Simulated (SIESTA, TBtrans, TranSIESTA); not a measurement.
# Transport through Si chain with one Au atom in line, part 4 of 4

Wanted: T(E) and the current-voltage curve of Si chain with one Au atom in line. The current runs along the third cell vector; the first and last atoms are layers of the leads.

SIESTA 5.4.2, TranSIESTA 5.4.2 and TBtrans 5.4.2; PBEsol, numerical atomic orbitals (DZP), PseudoDojo norm-conserving files converted to PSML; Green functions with half-infinite leads (the session's first sound run).

So far, transmission at the Fermi level: step 4 (transmission at zero bias, case first run) 1.28; step 6 (bias 0.1 V) 1.28; step 8 (bias 0.2 V) 1.28; step 10 (bias 0.4 V) 1.27.

### Step 11. The open system under bias, bias 0.7 V

This step: PBEsol, numerical atomic orbitals (DZP), PseudoDojo norm-conserving files converted to PSML; open system by non-equilibrium Green functions (TranSIESTA 5.4.2).

The bias moves on to 0.7 V from the last converged density.

File DEV.fdf:

```
SystemLabel DEV
NumberOfAtoms 13
NumberOfSpecies 2
%block ChemicalSpeciesLabel
  1 14 Si
  2 79 Au
%endblock ChemicalSpeciesLabel
LatticeConstant 1.0 Ang
%block LatticeVectors
  9.000000 0.000000 0.000000
  0.000000 9.000000 0.000000
  0.000000 0.000000 28.884800
%endblock LatticeVectors
AtomicCoordinatesFormat Ang
%block AtomicCoordinatesAndAtomicSpecies
  4.500000 4.500000 1.100000 1
  4.500000 4.500000 3.300000 1
  4.500000 4.500000 5.500000 1
  4.500000 4.500000 7.700000 1
  4.500000 4.500000 9.900000 1
  4.500000 4.500000 12.100000 1
  4.500000 4.500000 14.442400 2
  4.500000 4.500000 16.784800 1
  4.500000 4.500000 18.984800 1
  4.500000 4.500000 21.184800 1
  4.500000 4.500000 23.384800 1
  4.500000 4.500000 25.584800 1
  4.500000 4.500000 27.784800 1
%endblock AtomicCoordinatesAndAtomicSpecies
XC.Functional GGA
XC.Authors PBEsol
PAO.BasisSize DZP
PAO.EnergyShift 0.01 Ry
PAO.SplitNorm 0.15
Mesh.Cutoff 300 Ry
ElectronicTemperature 300 K
Spin non-polarized
MaxSCFIterations 120
SCF.MustConverge true
SCF.DM.Tolerance 0.002
SCF.H.Tolerance 0.03 eV
TS.SCF.DM.Tolerance 0.0001
TS.SCF.H.Tolerance 3.675e-04 Ry
SCF.Mixer.Method Pulay
SCF.Mixer.Weight 0.1
SCF.Mixer.History 4
WriteMullikenPop 1
%block kgrid.MonkhorstPack
  1 0 0 0.0
  0 1 0 0.0
  0 0 6 0.0
%endblock kgrid.MonkhorstPack
%block TS.Elecs
  Left
  Right
%endblock TS.Elecs
%block TS.Elec.Left
  HS ELEC.TSHS
  DM-init bulk
  chemical-potential Left
  semi-inf-direction -A3
  electrode-position 1
  bulk true
  Eta 0.0001 eV
  Out-of-core true
  tbt.Out-of-core false
%endblock TS.Elec.Left
%block TS.Elec.Right
  HS ELEC.TSHS
  DM-init bulk
  chemical-potential Right
  semi-inf-direction +A3
  electrode-position end -1
  bulk true
  Eta 0.0001 eV
  Out-of-core true
  tbt.Out-of-core false
%endblock TS.Elec.Right
%block TS.ChemPots
  Left
  Right
%endblock TS.ChemPots
%block TS.ChemPot.Left
  mu V/2
  contour.eq
    begin
      C-Left
      T-Left
    end
%endblock TS.ChemPot.Left
%block TS.Contour.C-Left
  part circle
  from -130.0 eV + V/2 to -10 kT + V/2
  points 40
  method g-legendre
%endblock TS.Contour.C-Left
%block TS.Contour.T-Left
  part tail
  from prev to inf
  points 10
  method g-fermi
%endblock TS.Contour.T-Left
%block TS.ChemPot.Right
  mu -V/2
  contour.eq
    begin
      C-Right
      T-Right
    end
%endblock TS.ChemPot.Right
%block TS.Contour.C-Right
  part circle
  from -130.0 eV - V/2 to -10 kT - V/2
  points 40
  method g-legendre
%endblock TS.Contour.C-Right
%block TS.Contour.T-Right
  part tail
  from prev to inf
  points 10
  method g-fermi
%endblock TS.Contour.T-Right
TS.Elecs.Neglect.Principal true
TS.Contours.Eq.Pole 2.5 eV
%block TS.Contours.nEq
  neq
%endblock TS.Contours.nEq
%block TS.Contour.nEq.neq
  part line
  from -|V|/2 - 5 kT to |V|/2 + 5 kT
  delta 0.02 eV
  method mid-rule
%endblock TS.Contour.nEq.neq
SaveElectrostaticPotential true
DM.UseSaveDM true
SolutionMethod transiesta
TS.Voltage 0.7 eV
TS.SCF.dQ.Converge false
TS.Contours.nEq.Eta 0.005 eV
```

The run is started by

```console
$ OMP_NUM_THREADS=1 mpirun -n 2 siesta DEV.fdf > main.scf0.7.out
```

The program printed:

```text
[...]
initatomlists: Number of atoms, orbitals, and projectors:     13   175   241
siesta: k-grid: Number of k-points = 4
ts: Voltage                                         =    0.7000 Volts
Attempting to read DM, EDM from TSDE file... Succeeded...
InitMesh: MESH = 96 x 96 x 320 = 2949120
[...]
iscf     Eharris(eV)        E_KS(eV)     FreeEng(eV)     dDmax    Ef(eV) dHmax(eV)
[...]
ts-scf:    8    -5803.844012    -5803.844230    -5803.844230  0.000347 -4.742309  0.008727
ts-q:    33.677    14.643     1.310    14.643     1.358 -0.130E-01
[...]
ts-q:    33.677    14.643     1.310    14.643     1.358 -0.125E-01
ts-scf:   11    -5803.840641    -5803.842422    -5803.842422  0.000096 -4.742309  0.003342
[...]
SCF Convergence by DM+H criterion
max |DM_out - DM_in|         :     0.0000960153
max |H_out - H_in|      (eV) :     0.0033415535
     Q(TS) - Q(dev)          :    -0.0124998536
SCF cycle converged after 11 iterations
Total charge                  [Q]  :     66.98750
Excess charge                [dQ]  : -1.24999E-02
siesta:         Total =   -5360.125519
siesta:         Fermi =      -4.742309
dhscf: Vacuum level (max, mean) =    0.306511   -0.115693 eV
Job completed
```

Wall time 41 s (2 MPI ranks of Arm Neoverse N1, shared host); peak memory 0.79 GiB.

Electrostatic, mean over the points within 1.5 Å of the atoms' projections. The potential energy less that at 0 V, bias 0.7 V by z:

```
z (Å)  potential energy less that at 0 V, bias 0.7 V (eV)
    0                                               0.350
    1                                               0.339
    2                                               0.327
    3                                               0.316
    4                                               0.306
    5                                               0.299
    6                                               0.299
    7                                               0.320
    8                                               0.345
    9                                               0.232
   10                                               0.142
   11                                               0.244
   12                                               0.263
   13                                               0.131
   14                                              0.0188
   15                                             -0.0736
   16                                              -0.188
   17                                              -0.308
   18                                              -0.254
   19                                              -0.197
   20                                              -0.277
   21                                              -0.353
   22                                              -0.327
   23                                              -0.309
   24                                              -0.308
   25                                              -0.314
   26                                              -0.322
   27                                              -0.332
   28                                              -0.342
```

The open region is not held to a fixed charge; it ends 0.013 electron under neutrality, which is small. Over a third of the bias falls in the electrode layers or within 2 Å of them; a longer scattering region was not tried.

### Step 12. The series together

The series side by side:

```
bias (V)  excess charge of the open region (e)
     0.1                              -0.00875
     0.2                              -0.00895
     0.4                              -0.00966
     0.7                               -0.0125
```

The runs together. Table of potential energy less that at 0 V by z:

| z (Å) | 0.1 (eV) | 0.2 (eV) | 0.4 (eV) | 0.7 (eV) |
| --- | --- | --- | --- | --- |
| 0 | 0.0500 | 0.100 | 0.200 | 0.350 |
| 1 | 0.0484 | 0.0968 | 0.194 | 0.339 |
| 2 | 0.0468 | 0.0936 | 0.187 | 0.327 |
| 3 | 0.0452 | 0.0905 | 0.181 | 0.316 |
| 4 | 0.0439 | 0.0878 | 0.175 | 0.306 |
| 5 | 0.0430 | 0.0860 | 0.172 | 0.299 |
| 6 | 0.0432 | 0.0863 | 0.172 | 0.299 |
| 7 | 0.0463 | 0.0925 | 0.184 | 0.320 |
| 8 | 0.0499 | 0.0995 | 0.199 | 0.345 |
| 9 | 0.0347 | 0.0691 | 0.137 | 0.232 |
| 10 | 0.0226 | 0.0451 | 0.0877 | 0.142 |
| 11 | 0.0356 | 0.0708 | 0.142 | 0.244 |
| 12 | 0.0389 | 0.0771 | 0.153 | 0.263 |
| 13 | 0.0200 | 0.0402 | 0.0785 | 0.131 |
| 14 | 0.00487 | 0.00946 | 0.0167 | 0.0188 |
| 15 | -0.00759 | -0.0162 | -0.0352 | -0.0736 |
| 16 | -0.0232 | -0.0481 | -0.0996 | -0.188 |
| 17 | -0.0413 | -0.0829 | -0.168 | -0.308 |
| 18 | -0.0343 | -0.0689 | -0.139 | -0.254 |
| 19 | -0.0236 | -0.0491 | -0.103 | -0.197 |
| 20 | -0.0376 | -0.0761 | -0.154 | -0.277 |
| 21 | -0.0502 | -0.100 | -0.200 | -0.353 |
| 22 | -0.0460 | -0.0922 | -0.185 | -0.327 |
| 23 | -0.0434 | -0.0871 | -0.175 | -0.309 |
| 24 | -0.0434 | -0.0871 | -0.175 | -0.308 |
| 25 | -0.0444 | -0.0890 | -0.178 | -0.314 |
| 26 | -0.0458 | -0.0916 | -0.183 | -0.322 |
| 27 | -0.0473 | -0.0946 | -0.189 | -0.332 |
| 28 | -0.0489 | -0.0978 | -0.196 | -0.342 |

### Step 13. Transmission and current under bias, bias 0.7 V

This step: PBEsol, numerical atomic orbitals (DZP), PseudoDojo norm-conserving files converted to PSML; open system by non-equilibrium Green functions (TBtrans 5.4.2).

File TBT.fdf:

```
TS.Voltage 0.7 eV
%block TBT.k
  1 0 0 0.0
  0 1 0 0.0
  0 0 1 0.0
%endblock TBT.k
%block TBT.Contour.line
  from -2.0125 eV to 2.0125 eV
  delta 0.025 eV
  method mid-rule
%endblock TBT.Contour.line
TBT.T.Bulk true
TBT.DOS.Gf true
TBT.T.Eig 3
TBT.Elecs.Eta 0.0001 eV
TBT.DOS.A true
TBT.Current.Orb true
%include DEV.fdf
```

The run is started by

```console
$ OMP_NUM_THREADS=1 mpirun -n 2 tbtrans TBT.fdf > main.tbt0.7.out
```

The program printed:

```text
[set-up: chosen lines alone; mixer, timer, moment and ruler lines and repeats of a warning are left out throughout]
                           *  WELCOME TO TBtrans  *
reinit: Reading from file TBT.fdf
reinit: System Label: DEV
tbt: Number of transport k-points = 1
tbt: Electronic temperature (reference)             =  300.0000 K
tbt: Voltage                                        =    0.7000 Volts
tbt:           >> Electrodes <<
tbt: >> Left
tbt:   Chemical shift                               =    0.350000 eV
tbt:   Electronic temperature                       =  300.000000 K
[...]
tbt:   Chemical shift                               =   -0.350000 eV
tbt:   Electronic temperature                       =  300.000000 K
tbt:   Electrode self-energy imaginary Eta          =  0.1000E-03 eV
ts:              >> TBtrans contour <<
 Left principal cell is perfect!
 Right principal cell is perfect!
Region (5): [A]-device
  [ 5 -- 9 ]
  [ 1 -- 4 ]
  [ 5 -- 7 ]
  [ 10 -- 13 ]
  [ 7 -- 9 ]
Region (2): [TRI] device region
tbt: [memory] sum of electrode and sparse: 721.723 kB
tbt: Estimated file size of DEV.TBT.nc: 2.794 MB
[...]
Currents (ensure entire Fermi function window):
Left -> Right, V [V] / I [A]: 0.700000     V / 0.330341E-04 A
Left -> Right, V [V] / P [W]: 0.700000     V / -.109001E-04 W
```

Wall time 3 s (2 MPI ranks); peak memory 0.2 GiB.

One spin; bias 0.7 V; set to 0 where a lead has no channel. Table of transmission by energy, zero at the mean Fermi level:

energy (eV), transmission and a bar:
```
   -2.000       0.00 
   -1.900       0.00 
   -1.800       0.00 
   -1.700       0.00 
   -1.600       0.00 
   -1.500       0.00 
   -1.400       0.00 
   -1.300       0.00 
   -1.200       0.00 
   -1.100       0.00 
   -1.000       0.00 
   -0.900       0.48 ########
   -0.800       0.56 #########
   -0.700       0.61 ##########
   -0.600       0.65 ##########
   -0.500       0.84 ##############
   -0.400       0.95 ###############
   -0.300       1.03 #################
   -0.200       1.11 ##################
   -0.100       1.17 ###################
    0.000       1.23 ####################
    0.100       1.28 #####################
    0.200       1.33 ######################
    0.300       1.37 ######################
    0.400       1.42 #######################
    0.500       1.45 #######################
    0.600       1.49 ########################
    0.700       1.52 #########################
    0.800       1.55 #########################
    0.900       1.58 ##########################
    1.000       1.61 ##########################
    1.100       1.63 ##########################
    1.200       1.66 ###########################
    1.300       1.69 ###########################
    1.400       1.71 ############################
    1.500       1.74 ############################
    1.600       1.76 ############################
    1.700       1.78 #############################
    1.800       1.81 #############################
    1.900       1.83 ##############################
    2.000       1.86 ##############################
```

The current is 66.1 μA for both spins, so I/V is 1.22 G0. TBtrans prints one spin, half of that.

### Step 14. Side by side

Results by setting:

```csv
bias (V),"current (A, both spins)"
0.1,9.92e-6
0.2,1.98e-5
0.4,3.91e-5
0.7,6.61e-5
```

The runs together. The transmission by energy, zero at the mean Fermi level:

| energy (eV) | 0.1 | 0.2 | 0.4 | 0.7 |
| --- | --- | --- | --- | --- |
| -2.000 | 0 | 0 | 0 | 0 |
| -1.800 | 0 | 0 | 0 | 0 |
| -1.600 | 0 | 0 | 0 | 0 |
| -1.400 | 0 | 0 | 0 | 0 |
| -1.200 | 0.0917 | 0.0723 | 0 | 0 |
| -1.000 | 0.274 | 0.278 | 0.292 | 0 |
| -0.800 | 0.532 | 0.519 | 0.483 | 0.559 |
| -0.600 | 0.797 | 0.794 | 0.779 | 0.646 |
| -0.400 | 1.01 | 1.00 | 0.991 | 0.948 |
| -0.200 | 1.16 | 1.16 | 1.15 | 1.11 |
| 0.000 | 1.28 | 1.28 | 1.27 | 1.23 |
| 0.200 | 1.37 | 1.37 | 1.36 | 1.33 |
| 0.400 | 1.44 | 1.44 | 1.43 | 1.42 |
| 0.600 | 1.50 | 1.50 | 1.49 | 1.49 |
| 0.800 | 1.55 | 1.55 | 1.55 | 1.55 |
| 1.000 | 1.60 | 1.60 | 1.60 | 1.61 |
| 1.200 | 1.64 | 1.64 | 1.65 | 1.66 |
| 1.400 | 1.69 | 1.69 | 1.69 | 1.71 |
| 1.600 | 1.73 | 1.74 | 1.74 | 1.76 |
| 1.800 | 1.78 | 1.78 | 1.79 | 1.81 |
| 2.000 | 1.83 | 1.83 | 1.84 | 1.86 |

### Step 15. The I-V curve

This step: PBEsol, numerical atomic orbitals (DZP), PseudoDojo norm-conserving files converted to PSML; open system by non-equilibrium Green functions (SIESTA post-processed).

The currents of all voltages are gathered, beside the estimate that a fixed zero-bias T(E) would give.

Current through one cell, both spins against bias:

| bias (V) | self-consistent (μA) | from the zero-bias transmission (μA) |
| --- | --- | --- |
| 0.000 | 0 | 0 |
| 0.100 | 9.92 | 9.93 |
| 0.200 | 19.8 | 19.9 |
| 0.400 | 39.1 | 39.6 |
| 0.700 | 66.1 | 68.7 |

### Step 16. The junction at zero bias: eta = 0.01

This step: PBEsol, numerical atomic orbitals (DZP), PseudoDojo norm-conserving files converted to PSML; open system by non-equilibrium Green functions (TranSIESTA 5.4.2).

Changed here: eta 0.01 eV. The broadening keeps the self-energies finite; too much of it smears T(E).

Changes to DEV.fdf since step 11:

```diff
@@ -37,3 +37,3 @@
 Spin non-polarized
-MaxSCFIterations 120
+MaxSCFIterations 200
 SCF.MustConverge true
@@ -42,6 +42,6 @@
 TS.SCF.DM.Tolerance 0.0001
-TS.SCF.H.Tolerance 3.675e-04 Ry
+TS.SCF.H.Tolerance 2.205e-04 Ry
 SCF.Mixer.Method Pulay
 SCF.Mixer.Weight 0.1
-SCF.Mixer.History 4
+SCF.Mixer.History 10
 WriteMullikenPop 1
@@ -63,3 +63,3 @@
   bulk true
-  Eta 0.0001 eV
+  Eta 0.01 eV
   Out-of-core true
@@ -74,3 +74,3 @@
   bulk true
-  Eta 0.0001 eV
+  Eta 0.01 eV
   Out-of-core true
@@ -136,3 +136,3 @@
 SolutionMethod transiesta
-TS.Voltage 0.7 eV
+TS.Voltage 0 eV
 TS.SCF.dQ.Converge false
```

The run is started by

```console
$ OMP_NUM_THREADS=1 mpirun -n 2 siesta DEV.fdf > main.v0.scf0.out
```

The program printed:

```text
[...]
initatomlists: Number of atoms, orbitals, and projectors:     13   175   241
siesta: k-grid: Number of k-points = 4
ts: Voltage                                         =    0.0000 Volts
Attempting to read DM, EDM from TSDE file... Failed...
Attempting to read DM from file... Failed...
InitMesh: MESH = 96 x 96 x 320 = 2949120
[...]
iscf     Eharris(eV)        E_KS(eV)     FreeEng(eV)     dDmax    Ef(eV) dHmax(eV)
[...]
ts-scf:   11    -5803.770344    -5803.878649    -5803.878649  0.003594 -4.742309  0.080923
[...]
ts-q:    33.669    14.643     1.340    14.643     1.340 -0.870E-02
ts-scf:   14    -5803.981609    -5803.982118    -5803.982118  0.000008 -4.742309  0.000110
[...]
SCF Convergence by DM+H criterion
max |DM_out - DM_in|         :     0.0000076621
max |H_out - H_in|      (eV) :     0.0001095797
     Q(TS) - Q(dev)          :    -0.0086959501
SCF cycle converged after 14 iterations
Total charge                  [Q]  :     66.99130
Excess charge                [dQ]  : -8.69595E-03
siesta:         Total =   -5360.265216
siesta:         Fermi =      -4.742309
dhscf: Vacuum level (max, mean) =   -0.043489   -0.107235 eV
Job completed
```

The job ended after 78 s (2 MPI ranks; peak memory 0.79 GiB).

Numbers from this step:

| Property | Result |
| --- | --- |
| excess charge of the open region | -0.0087 e |

The open region is not held to a fixed charge; it ends 0.0087 electron under neutrality, which is small.

### Step 17. Transmission at zero bias: eta = 0.01

This step: PBEsol, numerical atomic orbitals (DZP), PseudoDojo norm-conserving files converted to PSML; open system by non-equilibrium Green functions (TBtrans 5.4.2).

Changes to TBT.fdf since step 13:

```diff
@@ -1,2 +1,2 @@
-TS.Voltage 0.7 eV
+TS.Voltage 0 eV
 %block TBT.k
@@ -14,3 +14,3 @@
 TBT.T.Eig 3
-TBT.Elecs.Eta 0.0001 eV
+TBT.Elecs.Eta 0.01 eV
 TBT.DOS.A true
```

The run is started by

```console
$ OMP_NUM_THREADS=1 mpirun -n 2 tbtrans TBT.fdf > main.v0.tbt0.out
```

The program printed:

```text
[set-up: chosen lines alone; mixer, timer, moment and ruler lines and repeats of a warning are left out throughout]
                           *  WELCOME TO TBtrans  *
reinit: Reading from file TBT.fdf
reinit: System Label: DEV
tbt: Number of transport k-points = 1
tbt: Electronic temperature (reference)             =  300.0000 K
tbt: No applied bias
tbt:           >> Electrodes <<
tbt: >> Left
tbt:   Chemical shift                               =    0.000000 eV
tbt:   Electronic temperature                       =  300.000000 K
[...]
tbt:   Chemical shift                               =    0.000000 eV
tbt:   Electronic temperature                       =  300.000000 K
tbt:   Electrode self-energy imaginary Eta          =  0.1000E-01 eV
ts:              >> TBtrans contour <<
 Left principal cell is perfect!
 Right principal cell is perfect!
Region (5): [A]-device
  [ 5 -- 9 ]
  [ 1 -- 4 ]
  [ 5 -- 7 ]
  [ 10 -- 13 ]
  [ 7 -- 9 ]
Region (2): [TRI] device region
tbt: [memory] sum of electrode and sparse: 721.723 kB
tbt: Estimated file size of DEV.TBT.nc: 2.794 MB
[...]
Currents (ensure entire Fermi function window):
Left -> Right, V [V] / I [A]:  0.00000     V /  0.00000     A
Left -> Right, V [V] / P [W]:  0.00000     V /  0.00000     W
```

Wall time 2.4 s (2 MPI ranks); peak memory 0.2 GiB.

Numbers from this step:

```yaml
transmission_at_the_fermi_level: 1.272
open_channels_of_the_lead: 2.905
conductance: 1.271 G₀
thermopower: -2.920 μV/K
```

One spin; set to 0 where a lead has no channel. The transmission by energy, zero at the Fermi level:

```
energy (eV)  transmission
     -2.000             0
     -1.800             0
     -1.600             0
     -1.400             0
     -1.200        0.0894
     -1.000         0.272
     -0.800         0.535
     -0.600         0.795
     -0.400          1.00
     -0.200          1.16
      0.000          1.27
      0.200          1.36
      0.400          1.43
      0.600          1.49
      0.800          1.54
      1.000          1.59
      1.200          1.64
      1.400          1.68
      1.600          1.73
      1.800          1.78
      2.000          1.83
```

The conductance is 1.27 G0, 0.85 % under that of the case first run. The largest eigenchannels at the Fermi level pass 0.46, 0.41 and 0.41.

### Step 18. The I-V curve

This step: PBEsol, numerical atomic orbitals (DZP), PseudoDojo norm-conserving files converted to PSML; open system by non-equilibrium Green functions (SIESTA post-processed).

The run finished with changed settings (eta = 0.01); it serves as a test.

### Step 19. Summary of results

| Item | Value |
| --- | --- |
| conductance, first run | 1.28 G₀ |
| conductance, eta 0.01 eV, no harm here | 1.27 G₀ |
| current at 0.7 V, first run | 66.1 μA |

In words: The junction conducts 1.28 G0 at zero bias and carries 66.1 μA at 0.7 V. In the case first run the junction passes 43 % of what the lead's channels allow. At 0.7 V the self-consistent current is 0.96 times what the zero-bias transmission gives. The geometry stands as built, unrelaxed. The leads are evenly spaced chains of single atoms, an idealisation: real ones can dimerise or buckle, and some carry moments. Spin-orbit coupling is left out. Of the session's 20 records, 5 are not shown: repeated electrode runs and relaxations, cycles of the same form as earlier ones, some side tests of settings, or summaries that rest on unsound runs.

[Logs are printed without paths, hosts, clocks, repeated set-up lines and the standing remarks that a program may print on its own settings, such as how far it seeks lower states.]

[Hosts, paths, dates, database ids (printed as entryN), source tags and the programs' standing remarks are cut or masked in the printed files.]

[The hand estimate by Mott's formula is printed only where it lies within 25 % of the full integral.]
